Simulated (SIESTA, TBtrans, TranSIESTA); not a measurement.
# Sn chain with one bond drawn out by 0.3 Å: electron transport, first of a series, part 2 of 3

Aim: the trend of the conductance over a series that starts from Sn chain with one bond drawn out by 0.3 Å. The current runs along the third cell vector; the first and last atoms are layers of the leads.

SIESTA 5.4.2, TranSIESTA 5.4.2 and TBtrans 5.4.2; PBEsol, numerical atomic orbitals (SZP), PseudoDojo norm-conserving files converted to PSML; Green functions with half-infinite leads (the session's first sound run).

So far. Step 2 (One principal layer of the lead): SIESTA lists orbital radii in bohr. The longest on the lead's atoms, 7.38 bohr, is 3.91 Å, so two such orbitals overlap up to 7.82 Å; the nearest atoms of layers two apart are 11.00 Å apart. The projectors of the pseudopotentials let the Hamiltonian reach a little farther than the overlap. Step 3 (The junction at zero bias, case stretch 0.3 Å): The open region is not held to a fixed charge; it ends 0.0081 electron under neutrality, which is small.

## (4) T(E) at 0 V, case stretch 0.3 Å

This step: PBEsol, numerical atomic orbitals (SZP), PseudoDojo norm-conserving files converted to PSML; open system by non-equilibrium Green functions (TBtrans 5.4.2).

T(E) comes from the Green function of the saved Hamiltonian with both leads attached, energy by energy.

Contents of TBT.fdf:

```
TS.Voltage 0 eV
%block TBT.k
  1 0 0 0.0
  0 1 0 0.0
  0 0 1 0.0
%endblock TBT.k
%block TBT.Contour.line
  from -2.0125 eV to 2.0125 eV
  delta 0.025 eV
  method mid-rule
%endblock TBT.Contour.line
TBT.T.Bulk true
TBT.DOS.Gf true
TBT.T.Eig 3
TBT.Elecs.Eta 0.0001 eV
TBT.DOS.A true
TBT.Current.Orb true
%include DEV.fdf
```

Launch:

```sh
$ OMP_NUM_THREADS=1 mpirun -n 2 tbtrans TBT.fdf > s0.tbt0.out
```

Log:

```text
[set-up: chosen lines alone; mixer, timer, moment and ruler lines and repeats of a warning are left out throughout]
                           *  WELCOME TO TBtrans  *
reinit: Reading from file TBT.fdf
reinit: System Label: DEV
tbt: Number of transport k-points = 1
tbt: Electronic temperature (reference)             =  300.0000 K
tbt: No applied bias
tbt:           >> Electrodes <<
tbt: >> Left
tbt:   Chemical shift                               =    0.000000 eV
tbt:   Electronic temperature                       =  300.000000 K
tbt:   Electrode self-energy imaginary Eta          =  0.1000E-03 eV
tbt: >> Right
tbt:   Chemical shift                               =    0.000000 eV
tbt:   Electronic temperature                       =  300.000000 K
tbt:   Electrode self-energy imaginary Eta          =  0.1000E-03 eV
ts:              >> TBtrans contour <<
 Left principal cell is perfect!
 Right principal cell is perfect!
Region (4): [A]-device
  [ 4 -- 7 ]
  [ 1 -- 3 ]
  [ 4 -- 5 ]
  [ 8 -- 10 ]
  [ 6 -- 7 ]
Region (3): [TRI] device region
tbt: [memory] sum of electrode and sparse: 447.125 kB
tbt: Estimated file size of DEV.TBT.nc: 1.823 MB
[...]
Currents (ensure entire Fermi function window):
Left -> Right, V [V] / I [A]:  0.00000     V /  0.00000     A
Left -> Right, V [V] / P [W]:  0.00000     V /  0.00000     W
```

It took 1.4 s on 2 MPI ranks of Arm Neoverse V2, shared host; peak memory 0.18 GiB.

Numbers from this step:

```
transmission at the Fermi level : 2.808
open channels of the lead       : 2.999
conductance                     : 2.807 G₀
thermopower                     : 0.09616 μV/K
```

One spin. Transmission against energy, zero at the Fermi level:

```tsv
energy (eV)	transmission
-2.000	0.949
-1.900	0.951
-1.800	0.952
-1.700	0.953
-1.600	0.954
-1.500	0.955
-1.400	0.956
-1.300	0.957
-1.200	0.958
-1.100	0.959
-1.000	0.960
-0.900	0.961
-0.800	1.07
-0.700	2.02
-0.600	2.45
-0.500	2.65
-0.400	2.74
-0.300	2.78
-0.200	2.80
-0.100	2.81
-0.075	2.81
0.000	2.81
0.100	2.80
0.200	2.79
0.300	2.78
0.400	2.77
0.500	2.76
0.600	2.75
0.700	2.74
0.800	2.73
0.900	2.72
1.000	2.71
1.100	2.70
1.200	2.70
1.300	2.70
1.400	2.69
1.500	2.69
1.600	2.69
1.700	2.69
1.800	2.69
1.900	2.69
2.000	2.69
```

Mulliken DOS an atom, one spin over height of the atomic layer and energy from the Fermi level.

Ten even steps from '0' (0.07 states/eV) to '9' (1.35 states/eV), each cell a mean:
```
2222
2222
2222
2222
2332
1331
1331
1331
2332
2442
2442
3553
4664
6776
9999
3223
0000
0000
0000
0000
0000
0000
```
Columns: height of the atomic layer (Å) from 9.62 to 18.2 (not evenly spaced); rows upwards: energy from the Fermi level (eV) from -2 to 2.

One spin. Open channels of the lead against energy, zero at the Fermi level:

```tsv
energy (eV)	open channels of the lead
-2.000	1.000
-1.800	1.000
-1.600	1.000
-1.400	1.000
-1.200	1.000
-1.000	1.000
-0.800	2.99
-0.600	3.00
-0.400	3.00
-0.200	3.00
0.000	3.00
0.200	3.00
0.400	3.00
0.600	3.00
0.800	3.00
1.000	3.00
1.200	3.00
1.400	3.00
1.600	3.00
1.800	3.00
2.000	3.00
```

One spin; device region. Table of density of states, device by energy, zero at the Fermi level; read off at these points:

energy (eV), density of states, device (states/eV) and a bar:
```
     -2.0       0.35 
     -1.9       0.34 
     -1.8       0.34 
     -1.7       0.34 
     -1.6       0.33 
     -1.5       0.33 
     -1.4       0.33 
     -1.3       0.33 
     -1.2       0.32 
     -1.1       0.32 
     -1.0       0.32 
     -0.9       0.32 
     -0.8       2.75 ##############
     -0.7       5.61 ##############################
     -0.6       4.93 ##########################
     -0.5       4.16 ######################
     -0.4       3.58 ##################
     -0.3       3.15 ################
     -0.2       2.83 ##############
     -0.1       2.58 #############
      0.0       2.39 ############
      0.1       2.23 ###########
      0.2       2.09 ##########
      0.3       1.98 #########
      0.4       1.88 #########
      0.5       1.80 ########
      0.6       1.74 ########
      0.7       1.69 ########
      0.8       1.65 ########
      0.9       1.63 #######
      1.0       1.61 #######
      1.1       1.60 #######
      1.2       1.60 #######
      1.3       1.60 #######
      1.4       1.61 #######
      1.5       1.62 #######
      1.6       1.64 ########
      1.7       1.66 ########
      1.8       1.69 ########
      1.9       1.71 ########
      2.0       1.74 ########
```

The eigenchannel transmission by energy, zero at the Fermi level:

```tsv
energy (eV)	channel 1	channel 2 = channel 3
-2.000	0.949	1.5e-11
-1.900	0.951	1.4e-11
-1.800	0.952	1.4e-11
-1.700	0.953	1.4e-11
-1.600	0.954	1.3e-11
-1.500	0.955	1.2e-11
-1.400	0.956	1.1e-11
-1.300	0.957	1.0e-11
-1.200	0.958	9.1e-12
-1.100	0.959	1.7e-11
-1.000	0.960	1.3e-10
-0.900	0.961	2.0e-9
-0.800	0.961	0.0539
-0.700	0.962	0.531
-0.600	0.963	0.745
-0.500	0.963	0.841
-0.400	0.964	0.887
-0.300	0.965	0.909
-0.200	0.965	0.918
-0.100	0.966	0.922
0.000	0.966	0.921
0.100	0.967	0.917
0.200	0.967	0.913
0.300	0.968	0.907
0.400	0.968	0.901
0.500	0.969	0.894
0.600	0.969	0.888
0.700	0.969	0.883
0.800	0.970	0.878
0.900	0.970	0.873
1.000	0.970	0.870
1.100	0.971	0.867
1.200	0.971	0.864
1.300	0.971	0.863
1.400	0.971	0.861
1.500	0.972	0.861
1.600	0.972	0.860
1.700	0.972	0.860
1.800	0.972	0.860
1.900	0.973	0.860
2.000	0.973	0.860
```

The conductance is 2.81 G0. The largest eigenchannels at the Fermi level pass 0.97, 0.92 and 0.92. By hand: With G0 = 2e²/h = 77.48 µS, G = 2.81 × 77.48 µS = 218 µS, a resistance of 4.60 kΩ. The shot noise follows from the channels: F = ΣT(1 − T)/ΣT = 0.178 / 2.81 = 0.064.

## (5) The junction at zero bias, case stretch 0.7 Å

This step: PBEsol, numerical atomic orbitals (SZP), PseudoDojo norm-conserving files converted to PSML; open system by non-equilibrium Green functions (TranSIESTA 5.4.2).

Changed here: stretch 0.7 Å.

Contents of DEV.fdf:

```
SystemLabel DEV
NumberOfAtoms 10
NumberOfSpecies 1
%block ChemicalSpeciesLabel
  1 50 Sn
%endblock ChemicalSpeciesLabel
LatticeConstant 1.0 Ang
%block LatticeVectors
  9.000000 0.000000 0.000000
  0.000000 9.000000 0.000000
  0.000000 0.000000 28.200000
%endblock LatticeVectors
AtomicCoordinatesFormat Ang
%block AtomicCoordinatesAndAtomicSpecies
  4.500000 4.500000 1.375000 1
  4.500000 4.500000 4.125000 1
  4.500000 4.500000 6.875000 1
  4.500000 4.500000 9.625000 1
  4.500000 4.500000 12.375000 1
  4.500000 4.500000 15.825000 1
  4.500000 4.500000 18.575000 1
  4.500000 4.500000 21.325000 1
  4.500000 4.500000 24.075000 1
  4.500000 4.500000 26.825000 1
%endblock AtomicCoordinatesAndAtomicSpecies
XC.Functional GGA
XC.Authors PBEsol
PAO.BasisSize SZP
PAO.EnergyShift 0.01 Ry
PAO.SplitNorm 0.15
Mesh.Cutoff 250 Ry
ElectronicTemperature 300 K
Spin non-polarized
MaxSCFIterations 200
SCF.MustConverge true
SCF.DM.Tolerance 0.002
SCF.H.Tolerance 0.03 eV
TS.SCF.DM.Tolerance 0.0001
TS.SCF.H.Tolerance 2.205e-04 Ry
SCF.Mixer.Method Pulay
SCF.Mixer.Weight 0.1
SCF.Mixer.History 10
WriteMullikenPop 1
%block kgrid.MonkhorstPack
  1 0 0 0.0
  0 1 0 0.0
  0 0 6 0.0
%endblock kgrid.MonkhorstPack
%block TS.Elecs
  Left
  Right
%endblock TS.Elecs
%block TS.Elec.Left
  HS ELEC.TSHS
  DM-init bulk
  chemical-potential Left
  semi-inf-direction -A3
  electrode-position 1
  bulk true
  Eta 0.0001 eV
  Out-of-core true
  tbt.Out-of-core false
%endblock TS.Elec.Left
%block TS.Elec.Right
  HS ELEC.TSHS
  DM-init bulk
  chemical-potential Right
  semi-inf-direction +A3
  electrode-position end -1
  bulk true
  Eta 0.0001 eV
  Out-of-core true
  tbt.Out-of-core false
%endblock TS.Elec.Right
%block TS.ChemPots
  Left
  Right
%endblock TS.ChemPots
%block TS.ChemPot.Left
  mu V/2
  contour.eq
    begin
      C-Left
      T-Left
    end
%endblock TS.ChemPot.Left
%block TS.Contour.C-Left
  part circle
  from -50.0 eV + V/2 to -10 kT + V/2
  points 25
  method g-legendre
%endblock TS.Contour.C-Left
%block TS.Contour.T-Left
  part tail
  from prev to inf
  points 10
  method g-fermi
%endblock TS.Contour.T-Left
%block TS.ChemPot.Right
  mu -V/2
  contour.eq
    begin
      C-Right
      T-Right
    end
%endblock TS.ChemPot.Right
%block TS.Contour.C-Right
  part circle
  from -50.0 eV - V/2 to -10 kT - V/2
  points 25
  method g-legendre
%endblock TS.Contour.C-Right
%block TS.Contour.T-Right
  part tail
  from prev to inf
  points 10
  method g-fermi
%endblock TS.Contour.T-Right
TS.Elecs.Neglect.Principal true
TS.Contours.Eq.Pole 2.5 eV
%block TS.Contours.nEq
  neq
%endblock TS.Contours.nEq
%block TS.Contour.nEq.neq
  part line
  from -|V|/2 - 5 kT to |V|/2 + 5 kT
  delta 0.02 eV
  method mid-rule
%endblock TS.Contour.nEq.neq
SaveElectrostaticPotential true
DM.UseSaveDM true
SolutionMethod transiesta
TS.Voltage 0 eV
TS.SCF.dQ.Converge false
TS.Contours.nEq.Eta 0.005 eV
```

Launch:

```sh
$ OMP_NUM_THREADS=1 mpirun -n 2 siesta DEV.fdf > s1.scf0.out
```

Log:

```text
[...]
initatomlists: Number of atoms, orbitals, and projectors:     10   140   180
siesta: k-grid: Number of k-points = 4
ts: Voltage                                         =    0.0000 Volts
Attempting to read DM, EDM from TSDE file... Failed...
Attempting to read DM from file... Failed...
InitMesh: MESH = 90 x 90 x 270 = 2187000
[...]
iscf     Eharris(eV)        E_KS(eV)     FreeEng(eV)     dDmax    Ef(eV) dHmax(eV)
[...]
ts-scf:    8   -25401.628664   -25401.609330   -25401.609330  0.000367 -4.393024  0.015130
[...]
ts-q:    55.098    41.131     0.878    41.131     0.878 -0.148E-01
ts-scf:   11   -25401.593146   -25401.596554   -25401.596554  0.000065 -4.393024  0.000304
[...]
SCF Convergence by DM+H criterion
max |DM_out - DM_in|         :     0.0000648075
max |H_out - H_in|      (eV) :     0.0003035850
     Q(TS) - Q(dev)          :    -0.0147692474
SCF cycle converged after 11 iterations
Total charge                  [Q]  :    139.98523
Excess charge                [dQ]  : -1.47692E-02
siesta:         Total =  -21366.398484
siesta:         Fermi =      -4.393024
dhscf: Vacuum level (max, mean) =    0.041219   -0.025694 eV
Job completed
```

Wall time 25 s (2 MPI ranks); peak memory 0.67 GiB.

The open region is not held to a fixed charge; it ends 0.015 electron under neutrality, which is small.

## (6) Transmission at zero bias, case stretch 0.7 Å

This step: PBEsol, numerical atomic orbitals (SZP), PseudoDojo norm-conserving files converted to PSML; open system by non-equilibrium Green functions (TBtrans 5.4.2).

TBT.fdf is that of step 4.

Launch:

```sh
$ OMP_NUM_THREADS=1 mpirun -n 2 tbtrans TBT.fdf > s1.tbt0.out
```

Log:

```text
[set-up: chosen lines alone; mixer, timer, moment and ruler lines and repeats of a warning are left out throughout]
                           *  WELCOME TO TBtrans  *
reinit: Reading from file TBT.fdf
reinit: System Label: DEV
tbt: Number of transport k-points = 1
tbt: Electronic temperature (reference)             =  300.0000 K
tbt: No applied bias
tbt:           >> Electrodes <<
tbt: >> Left
tbt:   Chemical shift                               =    0.000000 eV
tbt:   Electronic temperature                       =  300.000000 K
[...]
tbt:   Chemical shift                               =    0.000000 eV
tbt:   Electronic temperature                       =  300.000000 K
tbt:   Electrode self-energy imaginary Eta          =  0.1000E-03 eV
ts:              >> TBtrans contour <<
 Left principal cell is perfect!
 Right principal cell is perfect!
Region (4): [A]-device
  [ 4 -- 7 ]
  [ 1 -- 3 ]
  [ 4 -- 5 ]
  [ 8 -- 10 ]
  [ 6 -- 7 ]
Region (3): [TRI] device region
tbt: [memory] sum of electrode and sparse: 432.906 kB
tbt: Estimated file size of DEV.TBT.nc: 1.650 MB
[...]
Currents (ensure entire Fermi function window):
Left -> Right, V [V] / I [A]:  0.00000     V /  0.00000     A
Left -> Right, V [V] / P [W]:  0.00000     V /  0.00000     W
```

The job ended after 1.4 s (2 MPI ranks; peak memory 0.19 GiB).

One spin. Table of transmission by energy, zero at the Fermi level:

```tsv
energy (eV)	transmission
-2.000	0.708
-1.900	0.717
-1.800	0.725
-1.700	0.732
-1.600	0.739
-1.500	0.745
-1.400	0.751
-1.300	0.757
-1.200	0.762
-1.100	0.767
-1.000	0.772
-0.900	0.777
-0.800	0.792
-0.700	0.988
-0.600	1.27
-0.500	1.57
-0.400	1.80
-0.300	1.95
-0.200	2.03
-0.100	2.06
-0.050	2.07
0.000	2.06
0.100	2.04
0.200	2.01
0.300	1.98
0.400	1.94
0.500	1.91
0.600	1.88
0.700	1.85
0.800	1.83
0.900	1.82
1.000	1.80
1.100	1.80
1.200	1.79
1.300	1.79
1.400	1.79
1.500	1.79
1.600	1.80
1.700	1.81
1.800	1.81
1.900	1.82
2.000	1.83
```

The conductance is 2.06 G0, 27 % under that of the case stretch 0.3 Å. The largest eigenchannels at the Fermi level pass 0.81, 0.63 and 0.63.

## (7) The junction at zero bias, case stretch 1.2 Å

This step: PBEsol, numerical atomic orbitals (SZP), PseudoDojo norm-conserving files converted to PSML; open system by non-equilibrium Green functions (TranSIESTA 5.4.2).

Changed here: stretch 1.2 Å.

DEV.fdf: that of step 5 with these lines changed.

```diff
@@ -10,3 +10,3 @@
   0.000000 9.000000 0.000000
-  0.000000 0.000000 28.200000
+  0.000000 0.000000 28.700000
 %endblock LatticeVectors
@@ -19,7 +19,7 @@
   4.500000 4.500000 12.375000 1
-  4.500000 4.500000 15.825000 1
-  4.500000 4.500000 18.575000 1
-  4.500000 4.500000 21.325000 1
-  4.500000 4.500000 24.075000 1
-  4.500000 4.500000 26.825000 1
+  4.500000 4.500000 16.325000 1
+  4.500000 4.500000 19.075000 1
+  4.500000 4.500000 21.825000 1
+  4.500000 4.500000 24.575000 1
+  4.500000 4.500000 27.325000 1
 %endblock AtomicCoordinatesAndAtomicSpecies
```

Launch:

```sh
$ OMP_NUM_THREADS=1 mpirun -n 2 siesta DEV.fdf > s2.scf0.out
```

Log:

```text
[...]
initatomlists: Number of atoms, orbitals, and projectors:     10   140   180
siesta: k-grid: Number of k-points = 4
ts: Voltage                                         =    0.0000 Volts
Attempting to read DM, EDM from TSDE file... Failed...
Attempting to read DM from file... Failed...
InitMesh: MESH = 90 x 90 x 288 = 2332800
[...]
iscf     Eharris(eV)        E_KS(eV)     FreeEng(eV)     dDmax    Ef(eV) dHmax(eV)
[...]
ts-scf:    9   -25401.185166   -25401.217463   -25401.217463  0.000743 -4.404462  0.012814
[...]
ts-q:    55.074    41.131     0.885    41.131     0.885 -0.245E-01
ts-scf:   12   -25401.229409   -25401.228483   -25401.228483  0.000028 -4.404462  0.000055
[...]
SCF Convergence by DM+H criterion
max |DM_out - DM_in|         :     0.0000277698
max |H_out - H_in|      (eV) :     0.0000550521
     Q(TS) - Q(dev)          :    -0.0244534604
SCF cycle converged after 12 iterations
Total charge                  [Q]  :    139.97555
Excess charge                [dQ]  : -2.44535E-02
siesta:         Total =  -21366.030412
siesta:         Fermi =      -4.404462
dhscf: Vacuum level (max, mean) =    0.041271   -0.062969 eV
Job completed
```

Wall time 27 s (2 MPI ranks); peak memory 0.67 GiB.

The open region is not held to a fixed charge; it ends 0.025 electron under neutrality, which is small.

## (8) T(E) at 0 V, case stretch 1.2 Å

This step: PBEsol, numerical atomic orbitals (SZP), PseudoDojo norm-conserving files converted to PSML; open system by non-equilibrium Green functions (TBtrans 5.4.2).

TBT.fdf is that of step 6.

Launch:

```sh
$ OMP_NUM_THREADS=1 mpirun -n 2 tbtrans TBT.fdf > s2.tbt0.out
```

Log:

```text
[set-up: chosen lines alone; mixer, timer, moment and ruler lines and repeats of a warning are left out throughout]
                           *  WELCOME TO TBtrans  *
reinit: Reading from file TBT.fdf
reinit: System Label: DEV
tbt: Number of transport k-points = 1
tbt: Electronic temperature (reference)             =  300.0000 K
tbt: No applied bias
tbt:           >> Electrodes <<
tbt: >> Left
tbt:   Chemical shift                               =    0.000000 eV
tbt:   Electronic temperature                       =  300.000000 K
[...]
tbt:   Chemical shift                               =    0.000000 eV
tbt:   Electronic temperature                       =  300.000000 K
tbt:   Electrode self-energy imaginary Eta          =  0.1000E-03 eV
ts:              >> TBtrans contour <<
 Left principal cell is perfect!
 Right principal cell is perfect!
Region (4): [A]-device
  [ 4 -- 7 ]
  [ 1 -- 3 ]
  [ 4 -- 5 ]
  [ 8 -- 10 ]
  [ 6 -- 7 ]
Region (3): [TRI] device region
tbt: [memory] sum of electrode and sparse: 430.367 kB
tbt: Estimated file size of DEV.TBT.nc: 1.619 MB
[...]
Currents (ensure entire Fermi function window):
Left -> Right, V [V] / I [A]:  0.00000     V /  0.00000     A
Left -> Right, V [V] / P [W]:  0.00000     V /  0.00000     W
```

Wall time 1.4 s (2 MPI ranks); peak memory 0.19 GiB.

One spin. The transmission by energy, zero at the Fermi level:

```tsv
energy (eV)	transmission
-2.000	0.324
-1.800	0.348
-1.600	0.369
-1.400	0.389
-1.200	0.408
-1.000	0.426
-0.800	0.444
-0.600	0.553
-0.400	0.776
-0.200	0.956
-0.025	1.00
0.000	1.00
0.200	0.972
0.400	0.932
0.600	0.901
0.800	0.885
1.000	0.880
1.200	0.884
1.400	0.896
1.600	0.915
1.800	0.937
2.000	0.960
```

The conductance is 0.999 G0, 0.36 times that of the case stretch 0.3 Å. The largest eigenchannels at the Fermi level pass 0.50, 0.25 and 0.25.

## (9) The junction at zero bias, case stretch 1.8 Å

This step: PBEsol, numerical atomic orbitals (SZP), PseudoDojo norm-conserving files converted to PSML; open system by non-equilibrium Green functions (TranSIESTA 5.4.2).

Changed here: stretch 1.8 Å.

DEV.fdf: that of step 7 with these lines changed.

```diff
@@ -10,3 +10,3 @@
   0.000000 9.000000 0.000000
-  0.000000 0.000000 28.700000
+  0.000000 0.000000 29.300000
 %endblock LatticeVectors
@@ -19,7 +19,7 @@
   4.500000 4.500000 12.375000 1
-  4.500000 4.500000 16.325000 1
-  4.500000 4.500000 19.075000 1
-  4.500000 4.500000 21.825000 1
-  4.500000 4.500000 24.575000 1
-  4.500000 4.500000 27.325000 1
+  4.500000 4.500000 16.925000 1
+  4.500000 4.500000 19.675000 1
+  4.500000 4.500000 22.425000 1
+  4.500000 4.500000 25.175000 1
+  4.500000 4.500000 27.925000 1
 %endblock AtomicCoordinatesAndAtomicSpecies
```

Launch:

```sh
$ OMP_NUM_THREADS=1 mpirun -n 2 siesta DEV.fdf > s3.scf0.out
```

Log:

```text
[...]
initatomlists: Number of atoms, orbitals, and projectors:     10   140   180
siesta: k-grid: Number of k-points = 4
ts: Voltage                                         =    0.0000 Volts
Attempting to read DM, EDM from TSDE file... Failed...
Attempting to read DM from file... Failed...
InitMesh: MESH = 90 x 90 x 288 = 2332800
[...]
iscf     Eharris(eV)        E_KS(eV)     FreeEng(eV)     dDmax    Ef(eV) dHmax(eV)
[...]
ts-scf:    9   -25401.126000   -25400.943915   -25400.943915  0.003473 -4.411586  0.039696
[...]
ts-q:    55.055    41.131     0.890    41.131     0.890 -0.329E-01
ts-scf:   12   -25400.975471   -25400.972106   -25400.972106  0.000095 -4.411586  0.002464
[...]
SCF Convergence by DM+H criterion
max |DM_out - DM_in|         :     0.0000952283
max |H_out - H_in|      (eV) :     0.0024642089
     Q(TS) - Q(dev)          :    -0.0329405106
SCF cycle converged after 12 iterations
Total charge                  [Q]  :    139.96706
Excess charge                [dQ]  : -3.29405E-02
siesta:         Total =  -21365.774036
siesta:         Fermi =      -4.411586
dhscf: Vacuum level (max, mean) =    0.041296   -0.100795 eV
Job completed
```

Elapsed: 28 s, on 2 MPI ranks; peak memory 0.69 GiB.

The open region is not held to a fixed charge; it ends 0.033 electron under neutrality, which can shift levels.

(Part 2 of 3 ends here.)

[Logs are printed without paths, hosts, clocks, repeated set-up lines and the standing remarks that a program may print on its own settings, such as how far it seeks lower states.]

[Hosts, paths, dates, database ids (printed as entryN), source tags and the programs' standing remarks are cut or masked in the printed files.]

[The hand estimate by Mott's formula is printed only where it lies within 25 % of the full integral.]
